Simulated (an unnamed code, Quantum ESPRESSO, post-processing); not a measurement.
# 1T-SrClI, 2 layers, AB stacking in an electric field, part 5 of 6

How does 1T-SrClI, 2 layers, AB stacking respond to a gate-like field without added charge?

Quantum ESPRESSO 7.5; plane-wave DFT, PBE, GBRV ultrasoft pseudopotentials; geometry and cross-check by the unnamed code with PAW datasets.

So far. Step 11 (SCF with pw.x: field -0.2 V/Å): The dipole goes from 0.1629 to -0.0057 e Å, 0.8429 e Å per V/Å. Step 12 (Electrostatic potential): The slope in the vacuum is -0.200 eV/Å for an applied -0.20 V/Å, as it should be.

**13. Bands along a path: field -0.2 V/Å**

The input, f3.bands.in:

```
&control
  prefix = 'f3.bands'
  outdir = './out'
  pseudo_dir = './pseudo'
  calculation = 'bands'
  tefield = .true.
  dipfield = .true.
/
&system
  ibrav = 0
  nat = 6
  ntyp = 3
  ecutwfc = 40
  ecutrho = 200
  occupations = 'smearing'
  smearing = 'fd'
  degauss = 0.004
  edir = 3
  emaxpos = 0.97
  eopreg = 0.04
  eamp = -0.00388938
  nbnd = 30
/
&electrons
  conv_thr = 1e-07
  mixing_beta = 0.4
  electron_maxstep = 120
  mixing_mode = 'local-TF'
/
ATOMIC_SPECIES
  I   126.9045  i_pbe_v1.uspp.F.UPF
  Sr  87.6200  sr_pbe_v1.uspp.F.UPF
  Cl  35.4500  cl_pbe_v1.4.uspp.F.UPF
CELL_PARAMETERS angstrom
  4.56112481037920 -0.00000000000000 0.00000000000000
  -2.28056240518960 3.95004995561986 -0.00000000000000
  0.00000000000000 0.00000000000000 27.61495620700000
ATOMIC_POSITIONS crystal
  I   0.666666666667 0.333333333333 0.329785783797
  Sr  0.000000000000 0.000000000000 0.399427469307
  Cl  0.333333333333 0.666666666667 0.445671930491
  I   -0.000000000000 0.000000000000 0.554061580023
  Sr  0.333333333333 0.666666666667 0.623212338202
  Cl  0.666666666667 0.333333333333 0.670388672979
K_POINTS crystal_b
4
  0.0000000000 0.0000000000 0.0000000000 14
  0.5000000000 0.0000000000 0.0000000000 14
  0.3333333333 0.3333333333 0.0000000000 14
  0.0000000000 0.0000000000 0.0000000000 1
```

Command:

```
$ cp -r out/f3.save out/f3.bands.save
$ cp out/f3.xml out/f3.bands.xml
$ OMP_NUM_THREADS=1 mpirun -n 4 pw.x -nk 4 -in f3.bands.in > f3.bands.out
```

Numbers of over 12 decimals in the logs are rounded to 6 here.

The program printed:

```text
[banner, memory and clock lines left out]
Program PWSCF v.7.5 starts
[citation notice left out]

[...]
bravais-lattice index     =            0
     lattice parameter (alat)  =       8.6193  a.u.
     unit-cell volume          =    3357.4960 (a.u.)^3
     number of atoms/cell      =            6
     number of atomic types    =            3
     number of electrons       =        48.00
     number of Kohn-Sham states=           30
     kinetic-energy cutoff     =      40.0000  Ry
     charge density cutoff     =     200.0000  Ry
     Exchange-correlation=  SLA  PW   PBX  PBC
                           (   1   4   3   4   0   0   0)

[...]
PseudoPot. # 1 for I  read from file:
     ./pseudo/i_pbe_v1.uspp.F.UPF
     Pseudo is Ultrasoft + core correction, Zval =  7.0
     Generated by new atomic code, or converted to UPF format
     Using radial grid of  893 points,  6 beta functions with:
                l(1) =   0
                l(2) =   0
                l(3) =   1
                l(4) =   1
                l(5) =   2
                l(6) =   2
     Q(r) pseudized with  8 coefficients,  rinner =    1.500   1.500   1.500
                                                       1.500   1.500

     PseudoPot. # 2 for Sr read from file:
     ./pseudo/sr_pbe_v1.uspp.F.UPF
     Pseudo is Ultrasoft + core correction, Zval = 10.0
     Generated by new atomic code, or converted to UPF format
     Using radial grid of  883 points,  6 beta functions with:
                l(1) =   0
                l(2) =   0
                l(3) =   1
                l(4) =   1
                l(5) =   2
                l(6) =   2
     Q(r) pseudized with  6 coefficients,  rinner =    1.400   1.400   1.400
                                                       1.400   1.400

     PseudoPot. # 3 for Cl read from file:
     ./pseudo/cl_pbe_v1.4.uspp.F.UPF
     Pseudo is Ultrasoft + core correction, Zval =  7.0
     Generated by new atomic code, or converted to UPF format
     Using radial grid of  909 points,  6 beta functions with:
                l(1) =   0
                l(2) =   0
                l(3) =   1
                l(4) =   1
                l(5) =   2
                l(6) =   2
     Q(r) pseudized with  8 coefficients,  rinner =    1.300   1.300   1.300
                                                       1.300   1.300

     atomic species   valence    mass     pseudopotential
     I                 7.00   126.90450     I ( 1.00)
     Sr               10.00    87.62000     Sr( 1.00)
     Cl                7.00    35.45000     Cl( 1.00)

     No symmetry found

[...]
number of k points=    43  Fermi-Dirac smearing, width (Ry)=  0.0040
[...]
Dense  grid:   160597 G-vectors     FFT dimensions: (  40,  40, 240)

     Smooth grid:   114805 G-vectors     FFT dimensions: (  36,  36, 216)

     Check: negative core charge=   -0.000002

     The potential is recalculated from file :
     ./out/f3.bands.save/charge-density

     negative rho (up, down):  1.598E-01 0.000E+00

     Adding external electric field

     Computed dipole along edir(3) :
        Dipole               -0.0107 Ry au,         -0.0273 Debye
        Dipole field         -0.0000 Ry au,

        E field amplitude [Ha a.u.]: -3.8894E-03
        Potential amp.       -0.3857 Ry
        Total length         50.0973 bohr

     Starting wfcs are   42 randomized atomic wfcs

     Band Structure Calculation
     Davidson diagonalization with overlap

     ethr =  2.08E-10,  avg # of iterations = 53.0

     End of band structure calculation

          k = 0.0000 0.0000 0.0000 ( 14355 PWs)   bands (ev):

   -36.8120 -35.4816 -18.9735 -18.7987 -18.7987 -17.6515 -17.4703 -17.4703
   -16.8584 -15.6100 -13.6067 -12.2267  -5.5007  -5.3638  -5.3638  -4.4316
    -4.1354  -4.1354  -3.5247  -3.0258  -3.0258  -2.2958  -1.6529  -1.6529
     1.2196   2.0656   2.2540   2.2540   2.3197   2.7709

          k = 0.0357 0.0206 0.0000 ( 14331 PWs)   bands (ev):

   -36.8119 -35.4815 -18.9729 -18.8019 -18.7990 -17.6510 -17.4736 -17.4707
   -16.8559 -15.6073 -13.6052 -12.2251  -5.4983  -5.3684  -5.3629  -4.4276
    -4.1447  -4.1347  -3.5169  -3.0486  -3.0307  -2.2928  -1.6757  -1.6581
     1.2406   2.0794   2.2002   2.2692   2.3774   2.7807

[...]
```

Hardware: 4 MPI ranks of Arm Neoverse V2, shared host.

Numbers from this step:

* gap by band count: 2.872 eV

Band numbers count within the set of bands kept for display. Electronic bands along the path, in eV, zero at the highest filled level of the SCF mesh; v1 is the highest filled band, c1 the lowest empty one:

```tsv
point	v4	v3	v2	v1	c1	c2	c3	c4
Γ	-1.37	-0.64	0.00	0.00	2.87	3.72	3.91	3.91
halfway	-1.55	-0.79	-0.51	-0.19	3.30	3.67	4.31	4.46
M	-1.68	-1.20	-0.56	-0.35	3.04	4.37	4.59	4.98
halfway	-1.82	-1.13	-0.62	-0.53	3.38	4.37	4.69	4.81
K	-1.87	-0.98	-0.88	-0.58	3.83	4.12	4.60	5.09
halfway	-1.66	-0.86	-0.51	-0.32	3.53	3.78	4.10	4.61
Γ	-1.37	-0.64	0.00	0.00	2.87	3.72	3.91	3.91
```

Upper empty bands that drop with the field can be states of the vacuum, held by the sawtooth; they depend on the cell's width.

Along this path the valence top lies at Γ and the conduction bottom at Γ.

**14. Valence density**

The density shows how far the electrons spill into the vacuum.

The input, f0.rho.in:

```
&inputpp
  prefix = 'f0'
  outdir = './out'
  filplot = 'f0.rho.dat'
  plot_num = 0
/
```

Command:

```
$ OMP_NUM_THREADS=1 mpirun -n 4 pp.x -in f0.rho.in > f0.rho.out
```

The program printed:

```text
[banner, memory and clock lines left out]
Program POST-PROC v.7.5 starts

          URL

     ./out/f0.save/

     IMPORTANT: XC functional enforced from input :
     Exchange-correlation= PBE
                           (   1   4   3   4   0   0   0)
     Any further DFT definition will be discarded
     Please, verify this is what you really want

     Check: negative core charge=   -0.000002

     negative rho (up, down):  1.598E-01 0.000E+00

     Adding external electric field

     Computed dipole along edir(3) :
        Dipole                0.3078 Ry au,          0.7824 Debye
        Dipole field          0.0012 Ry au,

        Potential amp.       -0.1154 Ry
        Total length         50.0973 bohr

     Calling punch_plot, plot_num =   0
     Writing data to file  f0.rho.dat
     Message from routine chdens:
     namelist plot not found or invalid, exiting
```

Hardware: 4 MPI ranks.

Numbers from this step:

```
electrons by integration : 48.00 e
```

The valence density, planar mean oscillates, so the rows of the table below give means over windows of 2.3 Å about each position, cut where the curve ends. Its maxima inside the range that stand out by 2 % of the span (Å: e/Å³): 9.1: 0.215, 10.8: 0.361, 11.4: 0.404, 15.3: 0.215, 16.9: 0.362, 17.6: 0.397. Its minima: 10.0: 0.180, 10.9: 0.353, 13.7: 0.0367, 16.2: 0.182, 17.1: 0.350.

Mean over planes. Table of valence density, planar mean by z; means over each step:

```tsv
z (Å)	valence density, planar mean (e/Å³)
3.45	4.5e-7
5.75	4.5e-4
8.05	0.0959
10.35	0.273
12.65	0.212
14.95	0.155
17.25	0.315
19.55	0.107
21.85	1.8e-4
24.15	0
```

Valence density in the ca plane at fractional y = 0.000, with atoms of Sr and I within 0.2 Å of it. It is the smooth field of the valence electrons, not physical close to the nuclei.

Values in e/Å³, 7 rows by 16 columns, each cell a mean:
```
0.0 0.0 0.0 0.0 0.0 0.0 0.0 0.1 1.4 1.8 0.2 0.0 0.4 0.5 0.4 0.1
0.0 0.0 0.0 0.0 0.0 0.0 0.0 0.1 0.2 0.4 0.1 0.0 0.2 0.5 0.2 0.0
0.0 0.0 0.0 0.0 0.0 0.0 0.1 0.2 0.1 0.1 0.1 0.0 0.0 0.1 0.1 0.1
0.0 0.0 0.0 0.0 0.0 0.0 0.1 0.2 0.1 0.1 0.1 0.0 0.0 0.0 0.1 0.1
0.0 0.0 0.0 0.0 0.0 0.0 0.1 0.1 0.1 0.1 0.1 0.0 0.1 0.2 0.1 0.1
0.0 0.0 0.0 0.0 0.0 0.0 0.0 0.1 0.5 0.9 0.1 0.0 0.3 0.6 0.3 0.0
0.0 0.0 0.0 0.0 0.0 0.0 0.0 0.1 1.5 1.3 0.2 0.1 0.5 0.8 0.4 0.1
```
Columns run along c (16.0 Å, from fractional 0.07 to 0.65 of the cell), rows up along a (4.6 Å). Atoms in or near the plane, at fractional coordinates: Sr at (0.40, 0.00), I at (0.55, 0.00).

The density integrates to 48.000 electrons, as the 48 of the input ask.

**15. Valence density**

The input, f2.rho.in:

```
&inputpp
  prefix = 'f2'
  outdir = './out'
  filplot = 'f2.rho.dat'
  plot_num = 0
/
```

Command:

```
$ OMP_NUM_THREADS=1 mpirun -n 4 pp.x -in f2.rho.in > f2.rho.out
```

**16. Charge moved by a field of 0.2 V/Å**

Read from the output:

```
largest charge moved across a plane : 9.79e-4 e/Å²
dipole step                         : -1.693 eV
```

The planar mean by z:

```tsv
z (Å)	planar mean (e/Å³)
3	2.1e-8
4	2.4e-7
5	2.7e-6
6	2.7e-5
7	2.0e-4
8	6.7e-4
9	1.6e-4
10	-2.4e-4
11	2.5e-5
12	-7.5e-5
13	-3.7e-4
14	3.8e-4
15	2.3e-4
16	-1.4e-4
17	-6.4e-5
18	-6.9e-6
19	-3.9e-4
20	-3.1e-4
21	-4.1e-5
22	-3.5e-6
23	-2.6e-7
24	-1.9e-8
```

Table of running integral, electrons below z by z:

```tsv
z (Å)	running integral, electrons below z (e/Å²)
3	1.0e-8
4	1.1e-7
5	1.3e-6
6	1.3e-5
7	1.1e-4
8	5.9e-4
9	9.6e-4
10	9.0e-4
11	7.4e-4
12	7.7e-4
13	5.6e-4
14	5.4e-4
15	9.2e-4
16	9.4e-4
17	7.3e-4
18	8.0e-4
19	6.2e-4
20	1.4e-4
21	1.5e-5
22	1.2e-6
23	8.5e-8
```

**17. Polarisability from the dipole between 0 and 0.1 V/A**

Read from the output:

| Item | Value |
| --- | --- |
| change of slope in the vacuum | 0.10000 eV/Å |
| polarisability a cell | 12.12 Å³ |
| sheet polarisability 4πα/A | 8.456 Å |

The change of the potential energy, second field less first by z:

```tsv
z (Å)	change of the potential energy, second field less first (eV)
0	-0.478
1	-0.857
2	-0.757
3	-0.657
4	-0.557
5	-0.457
6	-0.357
7	-0.261
8	-0.187
9	-0.159
10	-0.146
11	-0.119
12	-0.0883
13	-0.0523
14	0.00418
15	0.0379
16	0.0514
17	0.0761
18	0.107
19	0.139
20	0.204
21	0.298
22	0.397
23	0.497
24	0.597
25	0.697
26	0.797
27	0.527
```

**18. Dipole against field**

Table of dipole along the normal, dipole moment by applied field:

```tsv
applied field (V/Å)	dipole along the normal, dipole moment (e·Å)
-0.200	-0.00568
0.000	0.163
0.100	0.247
0.200	0.331
```

**19. Cross-check with the unnamed code: field 0.1 V/Å**

As a check, the same structure is run in the unnamed code.

Level of this step: plane-wave DFT, PBE, unnamed-code PAW (unnamed code).

The input, input.yaml:

```yaml
crystal:
  lattice:
    - [4.5611248104, 0.0, 0.0]
    - [-2.2805624052, 3.9500499556, 0.0]
    - [0.0, 0.0, 27.614956207]
  atoms:
    - { symbol: I, position: [0.6666666667, 0.3333333333, 0.3297857838] }
    - { symbol: Sr, position: [0.0, 0.0, 0.3994274693] }
    - { symbol: Cl, position: [0.3333333333, 0.6666666667, 0.4456719305] }
    - { symbol: I, position: [0.0, 0.0, 0.55406158] }
    - { symbol: Sr, position: [0.3333333333, 0.6666666667, 0.6232123382] }
    - { symbol: Cl, position: [0.6666666667, 0.3333333333, 0.670388673] }
kpoints:
  mp_grid: { grid: [6, 6, 1] }
hamiltonian:
  xc: pbe
scf:
  occupations: { method: fermi_dirac, width: 0.054 }
  convergence: { dr2_threshold: 1.0e-09 }
efield:
  axis: 3
  dipole_correction: true
  ramp_position: 0.97
  ramp_width: 0.04
  amplitude: 0.1
output:
  write_potential: true
  write_density: true
  volumetric_format: npy
```

Command:

```
$ dft run input.yaml --threads 4 --pin off --max-ram 8192MiB --backend cpu --events-out ev --progress --plain --runs-dir out
```

The program printed:

```text
[...]
Crystal: 6 atoms, lattice volume = 497.530 Å³
Basis set: ecut = 420 eV, 9771 PW (Γ)
Bands: 41, of which v1, the nominal top of the filled ones, is band 34 counted from 1 (33 counted from 0)
Symmetry: 6 space group operations
[...]
k-points: 7 of 36 (time reversal used)
[...]
SCF iter  11: F=-24285.704533 eV  HF=-24285.704533 eV  |F-HF|=1.96e-10  |Δ(HF+E_count)|=   2.28e-9  Δρ=1.78e-7  dr2=1.29e-10  ethr=1.47e-12  p=0.246 e·Å  D=8.95e-2 V/Å  ΔV_dip=-2.47 eV  dr2_dipole=7.35e-14  V_vac-E_F(+/−)=4.44/4.36 eV  ⟨swp⟩=16.1  Hψ=1306  notcnv=0
SCF 1 converged in 11 iterations: F = -24285.704533 eV  dr2 = 1.29e-10
[...]
SCF converged after 11 iterations
Free energy (F): -24285.704533 eV
[...]
Internal energy: -24285.704533 eV  (E = F + TS)
E sigma→0 (E₀):  -24285.704533 eV
Fermi energy:    0.141901 eV
Dipole field:    D = 0.089528 V/Å  (p = 0.246158 e·Å, saw-weighted, corrected)
Work function:   not extracted (applied field tilts the vacuum); planar V_es + V_field profile in the machine report
[...]
--- Band table (eV; the first three rows and the last of 7) ---
  k-point 0: bands = [... 30 lower, -2.4904, -2.3136, -1.7217, -1.7217, 2.0429, 2.8029, 2.9032, 2.9032, ... 3 higher]
  k-point 1: bands = [... 30 lower, -2.5868, -2.3431, -2.0731, -1.8232, 2.3796, 2.6737, 3.0608, 3.2096, ... 3 higher]
  k-point 2: bands = [... 30 lower, -2.7506, -2.7029, -2.2518, -2.0004, 2.1695, 2.8903, 3.2503, 3.6617, ... 3 higher]
  k-point 6: bands = [... 30 lower, -3.0589, -2.6803, -2.5910, -2.3235, 2.8274, 3.1716, 3.5134, 3.6217, ... 3 higher]
```

Wall time 5.1 s (4 threads); peak memory 0.81 GiB.

This step gave:

```
free energy             : -24285.7045 eV
Fermi energy            : 0.1419 eV
gap by band count       : 3.745 eV
dipole along the normal : 0.2462 e·Å
```

At 0.1 V/Å the unnamed code's dipole is 0.2462 e Å against 0.2471 from pw.x.

**20. The same in the unnamed code: field -0.1 V/Å**

input.yaml is the input of step 19 with these lines changed:

```diff
@@ -24,3 +24,3 @@
   ramp_width: 0.04
-  amplitude: 0.1
+  amplitude: -0.1
 output:
```

The program printed:

```text
[...]
Crystal: 6 atoms, lattice volume = 497.530 Å³
Basis set: ecut = 420 eV, 9771 PW (Γ)
Bands: 41, of which v1, the nominal top of the filled ones, is band 34 counted from 1 (33 counted from 0)
Symmetry: 6 space group operations
[...]
k-points: 7 of 36 (time reversal used)
[...]
k-point 0: bands = [... 30 lower, -2.6363, -2.0990, -1.4679, -1.4679, 1.7345, 2.6818, 2.6818, 2.7046, ... 3 higher]
  k-point 1: bands = [... 30 lower, -2.7302, -2.0977, -1.8351, -1.5683, 2.0797, 2.4007, 2.9878, 3.0183, ... 3 higher]
  k-point 2: bands = [... 30 lower, -2.8886, -2.4750, -2.0032, -1.7430, 1.9515, 2.9288, 3.0548, 3.4142, ... 3 higher]
  k-point 6: bands = [... 30 lower, -3.1625, -2.4459, -2.3433, -2.0594, 2.6086, 2.9122, 3.3704, 3.6991, ... 3 higher]
[key lines of the parts left out:]
SCF converged after 11 iterations
Free energy (F): -24285.672158 eV
Fermi energy:    0.146182 eV
Dipole field:    D = 0.028215 V/Å  (p = 0.077578 e·Å, saw-weighted, corrected)
```

Run time: 5.1 s. Hardware: 4 threads; peak memory 0.81 GiB.

Read from the output:

```
free energy             : -24285.6722 eV
Fermi energy            : 0.1462 eV
gap by band count       : 3.202 eV
dipole along the normal : 0.07758 e·Å
```

**21. Dipole against field, the unnamed code**

Dipole along the normal, dipole moment against applied field:

```tsv
applied field (V/Å)	dipole along the normal, dipole moment (e·Å)
-0.1000	0.0776
0.0000	0.162
0.1000	0.246
```

(Part 5 of 6 ends here.)

[Logs are printed without paths, hosts, clocks, repeated set-up lines and the standing remarks that a program may print on its own settings, such as how far it seeks lower states.]

[Hosts, paths, dates, database ids (printed as entryN), source tags and the programs' standing remarks are cut or masked in the printed files.]

[Maps of the electrostatic potential energy from the unnamed code leave out the sawtooth potential of an applied field or a dipole correction, so their vacuum need not be flat; planar profiles and work functions include it.]
